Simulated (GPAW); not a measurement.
**Settings that the conductance of a Cu chain with one bond drawn out by 0.6 Å needs**

Wanted: a convergence study of zero-bias transport through a Cu chain with one bond drawn out by 0.6 Å, with run times.

Main program and level: GPAW 26.7.0; GPAW LCAO, PAW setups; Landauer transmission from Green's functions with principal layers (ASE), zero bias.

This is a report of a sequence of runs, with most program output left out.

**1. The starting structure**

The cell holds 10 atoms: 10 Cu. Cell: a = 9.000 Å, b = 9.000 Å, c = 23.600 Å, α = 90.0°, β = 90.0°, γ = 90.0°. Regions: left lead, 5 atoms (5 Cu); right lead, 5 atoms (5 Cu). Vacuum lies along a and b. The structure is stacked along c, and the current runs across the ab planes.

**2. The reference run**

All settings start at ordinary values; they are then varied in turn, with meshes following the cell where its length changes.

The input, run.py:

```python
import json
import numpy as np
from ase import Atoms
from ase.transport.calculators import TransportCalculator
from gpaw import GPAW, FermiDirac
from gpaw.lcao.tools import get_lcao_hamiltonian
from scipy.linalg import eigh

# The junction with lead layers at both ends, along the third cell vector
device = Atoms(
    ['Cu', 'Cu', 'Cu', 'Cu', 'Cu', 'Cu', 'Cu', 'Cu', 'Cu', 'Cu'],
    positions=[
        [4.50000, 4.50000, 1.15000],
        [4.50000, 4.50000, 3.45000],
        [4.50000, 4.50000, 5.75000],
        [4.50000, 4.50000, 8.05000],
        [4.50000, 4.50000, 10.35000],
        [4.50000, 4.50000, 13.25000],
        [4.50000, 4.50000, 15.55000],
        [4.50000, 4.50000, 17.85000],
        [4.50000, 4.50000, 20.15000],
        [4.50000, 4.50000, 22.45000]],
    cell=[[9.0, 0.0, 0.0], [0.0, 9.0, 0.0], [0.0, 0.0, 23.6]],
    pbc=True)

# One principal layer of the lead: the first 3 atoms of the device
lead = Atoms(
    ['Cu', 'Cu', 'Cu'],
    positions=[
        [4.50000, 4.50000, 1.15000],
        [4.50000, 4.50000, 3.45000],
        [4.50000, 4.50000, 5.75000]],
    cell=[[9.0, 0.0, 0.0], [0.0, 9.0, 0.0], [0.0, 0.0, 6.9]],
    pbc=True)

settings = dict(mode='lcao', basis='dzp', xc='PBE', h=0.2,
                occupations=FermiDirac(0.1), maxiter=250,
                mixer=dict(beta=0.1, nmaxold=8, weight=100.0),
                convergence=dict(density=0.0001))
energies = np.arange(-3, 3 + 1e-9, 0.075)
eta = 0.0001
n1, n2 = 1, 1
# k and -k transmit alike, so half of the mesh across the current serves
mesh = [(i, j) for i in range(n1) for j in range(n2) if (i, j) <= (-i % n1, -j % n2)]
weights = np.array([1 if (i, j) == (-i % n1, -j % n2) else 2 for i, j in mesh]) / (n1 * n2)

# [... helper functions left out ...]
fermi_lead = ground_state(lead, (1, 1, 16), 'lead.txt')
fermi_device = ground_state(device, (1, 1, 3), 'device.txt')
# [... loop over the mesh left out, but for ...]
        # Shift the lead onto the potential of the device's first layer
        shift = ((H[:, 0, 0] - H0[:, 0, 0]) / S0[0, 0]).real.mean()
# [...]
kT = 8.617333e-5 * 500
bias = [0.1, 0.2, 0.5, 1.0, 1.5, 2.0]
# [... integrals and printing left out ...]
```

Started as:

```
$ OMP_NUM_THREADS=1 OPENBLAS_NUM_THREADS=1 python run.py
```

The job ended after 31 s (1 thread of Arm Neoverse V2, shared host; peak memory 0.79 GiB).

This step gave:

| Property | Result |
| --- | --- |
| conductance | 0.9845 G₀ |
| largest coupling past the next principal layer | 4.59e-5 eV |
| largest misfit of the first principal layer | 0.01105 eV |
| shift that aligns the lead | -0.005973 eV |
| basis functions of the junction | 150 |
| basis functions of a principal layer | 45 |
| transmission at the Fermi level (one spin) | 0.9307 |

One spin. Table of transmission, zone mean by energy, zero at the Fermi level:

| energy (eV) | transmission, zone mean |
| --- | --- |
| -3.00 | 0.181 |
| -2.85 | 0.242 |
| -2.70 | 0.307 |
| -2.55 | 0.375 |
| -2.33 | 0.471 |
| -2.17 | 0.526 |
| -2.02 | 0.572 |
| -1.88 | 0.610 |
| -1.73 | 0.643 |
| -1.57 | 0.704 |
| -1.35 | 0.843 |
| -1.20 | 1.03 |
| -1.05 | 1.20 |
| -0.90 | 1.41 |
| -0.75 | 1.60 |
| -0.60 | 1.81 |
| -0.38 | 2.17 |
| -0.30 | 2.30 |
| -0.23 | 1.91 |
| -0.07 | 0.926 |
| 0.00 | 0.931 |
| 0.07 | 0.934 |
| 0.23 | 0.939 |
| 0.38 | 0.941 |
| 0.60 | 0.944 |
| 0.75 | 0.946 |
| 0.90 | 0.945 |
| 1.05 | 0.946 |
| 1.20 | 0.947 |
| 1.35 | 0.948 |
| 1.57 | 0.950 |
| 1.73 | 0.952 |
| 1.88 | 0.954 |
| 2.02 | 0.957 |
| 2.17 | 0.959 |
| 2.33 | 0.961 |
| 2.55 | 0.964 |
| 2.70 | 0.965 |
| 2.85 | 0.966 |
| 3.00 | 0.967 |

Not self-consistent under bias; the bias window is split evenly. The current through one cell, from the zero-bias transmission by bias:

```
bias (V)  current through one cell, from the zero-bias transmission (μA)
   0.100                                                            7.70
   0.200                                                            15.9
   0.500                                                            45.7
   1.000                                                             104
   1.500                                                             156
   2.000                                                             203
```

Couplings past the next layer reach 4.6e-5 eV, small enough to drop; the matrix elements of the cell's first layer differ from the bulk lead's by up to 0.011 eV. That layer keeps its own values in the calculation, and only beyond it is the lead taken as perfect. The Fermi levels of lead and junction count from different zeros of potential, one for each periodic cell; with both set to zero, the small remaining shift is what aligns them. By hand: G = 0.9845 × 77.48 μS = 76.3 μS, a resistance of 13.1 kΩ; at 0.1 V a linear junction would pass 7.63 μA, and the integral over the bias window gives 7.70 μA.

**3. Varying the lead periods between scatterer and principal layer, 6 atoms: buffer = 0**

Lead periods next to the scatterer let its potential die away before the semi-infinite lead is joined.

System of this step: Cu chain with one bond drawn out by 0.6 Å. The cell holds 6 atoms: 6 Cu. Its edges and angles: a = 9.000 Å, b = 9.000 Å, c = 14.400 Å, α = 90.0°, β = 90.0°, γ = 90.0°. Regions: left lead, 3 atoms (3 Cu); right lead, 3 atoms (3 Cu). Vacuum lies along a and b. The structure is stacked along c, and the current runs across the ab planes.

run.py, as its differences from that of step 2:

```diff
@@ -10,3 +10,3 @@
 device = Atoms(
-    ['Cu', 'Cu', 'Cu', 'Cu', 'Cu', 'Cu', 'Cu', 'Cu', 'Cu', 'Cu'],
+    ['Cu', 'Cu', 'Cu', 'Cu', 'Cu', 'Cu'],
     positions=[
@@ -15,10 +15,6 @@
         [4.50000, 4.50000, 5.75000],
-        [4.50000, 4.50000, 8.05000],
-        [4.50000, 4.50000, 10.35000],
-        [4.50000, 4.50000, 13.25000],
-        [4.50000, 4.50000, 15.55000],
-        [4.50000, 4.50000, 17.85000],
-        [4.50000, 4.50000, 20.15000],
-        [4.50000, 4.50000, 22.45000]],
-    cell=[[9.0, 0.0, 0.0], [0.0, 9.0, 0.0], [0.0, 0.0, 23.6]],
+        [4.50000, 4.50000, 8.65000],
+        [4.50000, 4.50000, 10.95000],
+        [4.50000, 4.50000, 13.25000]],
+    cell=[[9.0, 0.0, 0.0], [0.0, 9.0, 0.0], [0.0, 0.0, 14.4]],
     pbc=True)
@@ -48,3 +44,3 @@
 fermi_lead = ground_state(lead, (1, 1, 16), 'lead.txt')
-fermi_device = ground_state(device, (1, 1, 3), 'device.txt')
+fermi_device = ground_state(device, (1, 1, 5), 'device.txt')
 # [... loop over the mesh left out, but for ...]
```

Run time: 17 s. Hardware: 1 thread; peak memory 0.54 GiB.

This step gave:

| Item | Value |
| --- | --- |
| conductance | 0.9594 G₀ |
| largest misfit of the first principal layer | 0.5853 eV |
| shift that aligns the lead | -0.01235 eV |
| basis functions of the junction | 90 |
| transmission at the Fermi level (one spin) | 0.9212 |

One spin. Table of transmission, zone mean by energy, zero at the Fermi level:

```csv
energy (eV),"transmission, zone mean"
-3.00,0.183
-2.77,0.283
-2.55,0.380
-2.40,0.439
-2.17,0.519
-1.95,0.584
-1.73,0.640
-1.57,0.701
-1.35,0.841
-1.12,1.11
-0.90,1.41
-0.75,1.59
-0.53,1.90
-0.30,2.30
-0.07,0.917
0.00,0.921
0.07,0.924
0.30,0.931
0.53,0.935
0.75,0.940
0.90,0.942
1.12,0.946
1.35,0.950
1.57,0.954
1.73,0.956
1.95,0.959
2.17,0.961
2.40,0.963
2.55,0.964
2.77,0.965
3.00,0.965
```

Not self-consistent under bias; the bias window is split evenly. Table of current through one cell, from the zero-bias transmission by bias:

```csv
bias (V),"current through one cell, from the zero-bias transmission (μA)"
0.100,7.49
0.200,15.3
0.500,44.1
1.000,102
1.500,154
2.000,200
```

The conductance, 0.959 G₀, lies 2.5 % below that of the base run. Couplings past the next layer reach 4.6e-5 eV, small enough to drop; the matrix elements of the cell's first layer differ from the bulk lead's by up to 0.59 eV. That layer keeps its own values in the calculation, and only beyond it is the lead taken as perfect.

**4. Varying the lead periods between scatterer and principal layer, 8 atoms: buffer = 1**

System of this step: Cu chain with one bond drawn out by 0.6 Å. The cell holds 8 atoms: 8 Cu. Cell: a = 9.000 Å, b = 9.000 Å, c = 19.000 Å, α = 90.0°, β = 90.0°, γ = 90.0°. Regions: left lead, 4 atoms (4 Cu); right lead, 4 atoms (4 Cu). Vacuum lies along a and b. The structure is stacked along c, and the current runs across the ab planes.

run.py, as its differences from that of step 3:

```diff
@@ -10,3 +10,3 @@
 device = Atoms(
-    ['Cu', 'Cu', 'Cu', 'Cu', 'Cu', 'Cu'],
+    ['Cu', 'Cu', 'Cu', 'Cu', 'Cu', 'Cu', 'Cu', 'Cu'],
     positions=[
@@ -15,6 +15,8 @@
         [4.50000, 4.50000, 5.75000],
-        [4.50000, 4.50000, 8.65000],
+        [4.50000, 4.50000, 8.05000],
         [4.50000, 4.50000, 10.95000],
-        [4.50000, 4.50000, 13.25000]],
-    cell=[[9.0, 0.0, 0.0], [0.0, 9.0, 0.0], [0.0, 0.0, 14.4]],
+        [4.50000, 4.50000, 13.25000],
+        [4.50000, 4.50000, 15.55000],
+        [4.50000, 4.50000, 17.85000]],
+    cell=[[9.0, 0.0, 0.0], [0.0, 9.0, 0.0], [0.0, 0.0, 19.0]],
     pbc=True)
@@ -44,3 +46,3 @@
 fermi_lead = ground_state(lead, (1, 1, 16), 'lead.txt')
-fermi_device = ground_state(device, (1, 1, 5), 'device.txt')
+fermi_device = ground_state(device, (1, 1, 4), 'device.txt')
 # [... loop over the mesh left out, but for ...]
```

It took 22 s on 1 thread; peak memory 0.67 GiB.

This step gave:

* conductance: 0.9664 G₀
* largest misfit of the first principal layer: 0.04709 eV
* shift that aligns the lead: 0.006753 eV
* basis functions of the junction: 120
* transmission at the Fermi level (one spin): 0.9233

One spin. Table of transmission, zone mean by energy, zero at the Fermi level:

```
energy (eV)  transmission, zone mean
    -3.0000                    0.174
    -2.7750                    0.272
    -2.4750                    0.405
    -2.2500                    0.492
    -2.0250                    0.564
    -1.7250                    0.637
    -1.5000                    0.733
    -1.2750                    0.907
    -0.9750                     1.30
    -0.7500                     1.58
    -0.5250                     1.90
    -0.3000                     2.35
    -0.2250                     2.03
     0.0000                    0.923
     0.2250                    0.932
     0.5250                    0.939
     0.7500                    0.942
     0.9750                    0.946
     1.2750                    0.950
     1.5000                    0.953
     1.7250                    0.955
     2.0250                    0.958
     2.2500                    0.960
     2.4750                    0.962
     2.7750                    0.963
     3.0000                    0.964
```

Not self-consistent under bias; the bias window is split evenly. Table of current through one cell, from the zero-bias transmission by bias:

```
bias (V)  current through one cell, from the zero-bias transmission (μA)
   0.100                                                            7.55
   0.200                                                            15.5
   0.500                                                            44.8
   1.000                                                             103
   1.500                                                             155
   2.000                                                             201
```

The conductance, 0.966 G₀, lies 1.8 % below that of the base run. Couplings past the next layer reach 4.6e-5 eV, small enough to drop; the matrix elements of the cell's first layer differ from the bulk lead's by up to 0.047 eV. That layer keeps its own values in the calculation, and only beyond it is the lead taken as perfect.

**5. Varying the lead periods between scatterer and principal layer, 14 atoms: buffer = 4**

System of this step: Cu chain with one bond drawn out by 0.6 Å. The cell holds 14 atoms: 14 Cu. Its edges and angles: a = 9.000 Å, b = 9.000 Å, c = 32.800 Å, α = 90.0°, β = 90.0°, γ = 90.0°. Regions: left lead, 7 atoms (7 Cu); right lead, 7 atoms (7 Cu). Vacuum lies along a and b. The structure is stacked along c, and the current runs across the ab planes.

run.py, as its differences from that of step 4:

```diff
@@ -10,3 +10,3 @@
 device = Atoms(
-    ['Cu', 'Cu', 'Cu', 'Cu', 'Cu', 'Cu', 'Cu', 'Cu'],
+    ['Cu', 'Cu', 'Cu', 'Cu', 'Cu', 'Cu', 'Cu', 'Cu', 'Cu', 'Cu', 'Cu', 'Cu', 'Cu', 'Cu'],
     positions=[
@@ -16,7 +16,13 @@
         [4.50000, 4.50000, 8.05000],
-        [4.50000, 4.50000, 10.95000],
-        [4.50000, 4.50000, 13.25000],
-        [4.50000, 4.50000, 15.55000],
-        [4.50000, 4.50000, 17.85000]],
-    cell=[[9.0, 0.0, 0.0], [0.0, 9.0, 0.0], [0.0, 0.0, 19.0]],
+        [4.50000, 4.50000, 10.35000],
+        [4.50000, 4.50000, 12.65000],
+        [4.50000, 4.50000, 14.95000],
+        [4.50000, 4.50000, 17.85000],
+        [4.50000, 4.50000, 20.15000],
+        [4.50000, 4.50000, 22.45000],
+        [4.50000, 4.50000, 24.75000],
+        [4.50000, 4.50000, 27.05000],
+        [4.50000, 4.50000, 29.35000],
+        [4.50000, 4.50000, 31.65000]],
+    cell=[[9.0, 0.0, 0.0], [0.0, 9.0, 0.0], [0.0, 0.0, 32.8]],
     pbc=True)
@@ -46,3 +52,3 @@
 fermi_lead = ground_state(lead, (1, 1, 16), 'lead.txt')
-fermi_device = ground_state(device, (1, 1, 4), 'device.txt')
+fermi_device = ground_state(device, (1, 1, 3), 'device.txt')
 # [... loop over the mesh left out, but for ...]
```

It took 53 s on 1 thread; peak memory 0.98 GiB.

One spin. Table of transmission, zone mean by energy, zero at the Fermi level:

```
energy (eV)  transmission, zone mean
    -3.0000                    0.180
    -2.7750                    0.274
    -2.4750                    0.402
    -2.2500                    0.494
    -2.0250                    0.568
    -1.7250                    0.637
    -1.5000                    0.731
    -1.2750                    0.921
    -0.9750                     1.31
    -0.7500                     1.60
    -0.5250                     1.91
    -0.3000                     2.31
    -0.2250                     1.96
     0.0000                    0.935
     0.2250                    0.938
     0.5250                    0.937
     0.7500                    0.936
     0.9750                    0.941
     1.2750                    0.947
     1.5000                    0.952
     1.7250                    0.956
     2.0250                    0.960
     2.2500                    0.961
     2.4750                    0.963
     2.7750                    0.964
     3.0000                    0.964
```

The conductance, 0.978 G₀, lies 0.7 % below that of the base run. Couplings past the next layer reach 4.6e-5 eV, small enough to drop; the matrix elements of the cell's first layer differ from the bulk lead's by up to 0.0066 eV. That layer keeps its own values in the calculation, and only beyond it is the lead taken as perfect.

**6. Varying the lead periods between scatterer and principal layer, 18 atoms: buffer = 6**

System of this step: Cu chain with one bond drawn out by 0.6 Å. The cell holds 18 atoms: 18 Cu. Its edges and angles: a = 9.000 Å, b = 9.000 Å, c = 42.000 Å, α = 90.0°, β = 90.0°, γ = 90.0°. Regions: left lead, 9 atoms (9 Cu); right lead, 9 atoms (9 Cu). Vacuum lies along a and b. The structure is stacked along c, and the current runs across the ab planes.

run.py, as its differences from that of step 5:

```diff
@@ -10,3 +10,3 @@
 device = Atoms(
-    ['Cu', 'Cu', 'Cu', 'Cu', 'Cu', 'Cu', 'Cu', 'Cu', 'Cu', 'Cu', 'Cu', 'Cu', 'Cu', 'Cu'],
+    ['Cu', 'Cu', 'Cu', 'Cu', 'Cu', 'Cu', 'Cu', 'Cu', 'Cu', 'Cu', 'Cu', 'Cu', 'Cu', 'Cu', 'Cu', 'Cu', 'Cu', 'Cu'],
     positions=[
@@ -19,4 +19,4 @@
         [4.50000, 4.50000, 14.95000],
-        [4.50000, 4.50000, 17.85000],
-        [4.50000, 4.50000, 20.15000],
+        [4.50000, 4.50000, 17.25000],
+        [4.50000, 4.50000, 19.55000],
         [4.50000, 4.50000, 22.45000],
@@ -25,4 +25,8 @@
         [4.50000, 4.50000, 29.35000],
-        [4.50000, 4.50000, 31.65000]],
-    cell=[[9.0, 0.0, 0.0], [0.0, 9.0, 0.0], [0.0, 0.0, 32.8]],
+        [4.50000, 4.50000, 31.65000],
+        [4.50000, 4.50000, 33.95000],
+        [4.50000, 4.50000, 36.25000],
+        [4.50000, 4.50000, 38.55000],
+        [4.50000, 4.50000, 40.85000]],
+    cell=[[9.0, 0.0, 0.0], [0.0, 9.0, 0.0], [0.0, 0.0, 42.0]],
     pbc=True)
@@ -52,3 +56,3 @@
 fermi_lead = ground_state(lead, (1, 1, 16), 'lead.txt')
-fermi_device = ground_state(device, (1, 1, 3), 'device.txt')
+fermi_device = ground_state(device, (1, 1, 2), 'device.txt')
 # [... loop over the mesh left out, but for ...]
```

The job ended after 74 s (1 thread; peak memory 1.2 GiB).

One spin. Table of transmission, zone mean by energy, zero at the Fermi level:

```
energy (eV)  transmission, zone mean
      -3.00                    0.179
      -2.77                    0.276
      -2.55                    0.370
      -2.40                    0.433
      -2.17                    0.523
      -1.95                    0.590
      -1.73                    0.635
      -1.57                    0.693
      -1.35                    0.838
      -1.12                     1.10
      -0.90                     1.42
      -0.75                     1.59
      -0.53                     1.92
      -0.30                     2.32
      -0.07                    0.929
       0.00                    0.932
       0.07                    0.934
       0.30                    0.936
       0.53                    0.936
       0.75                    0.939
       0.90                    0.941
       1.12                    0.945
       1.35                    0.949
       1.57                    0.952
       1.73                    0.955
       1.95                    0.958
       2.17                    0.960
       2.40                    0.962
       2.55                    0.963
       2.77                    0.965
       3.00                    0.965
```

The conductance, 0.977 G₀, lies 0.8 % below that of the base run. Couplings past the next layer reach 4.6e-5 eV, small enough to drop; the matrix elements of the cell's first layer differ from the bulk lead's by up to 0.0029 eV. That layer keeps its own values in the calculation, and only beyond it is the lead taken as perfect.

**7. Convergence in the lead periods between scatterer and principal layer**

The runs and the base run on one axis.

This step: convergence of the conductance (GPAW 26.7.0).

The conductance by lead periods between scatterer and principal layer:

```
lead periods between scatterer and principal layer  conductance (G₀)
                                              0.00             0.959
                                              1.00             0.966
                                              2.00             0.984
                                              4.00             0.978
                                              6.00             0.977
```

(Part 1 of 3 ends here.)

[Logs are printed without paths, hosts, clocks, repeated set-up lines and the standing remarks that a program may print on its own settings, such as how far it seeks lower states.]

[Hosts, paths, dates, database ids (printed as entryN), source tags and the programs' standing remarks are cut or masked in the printed files.]
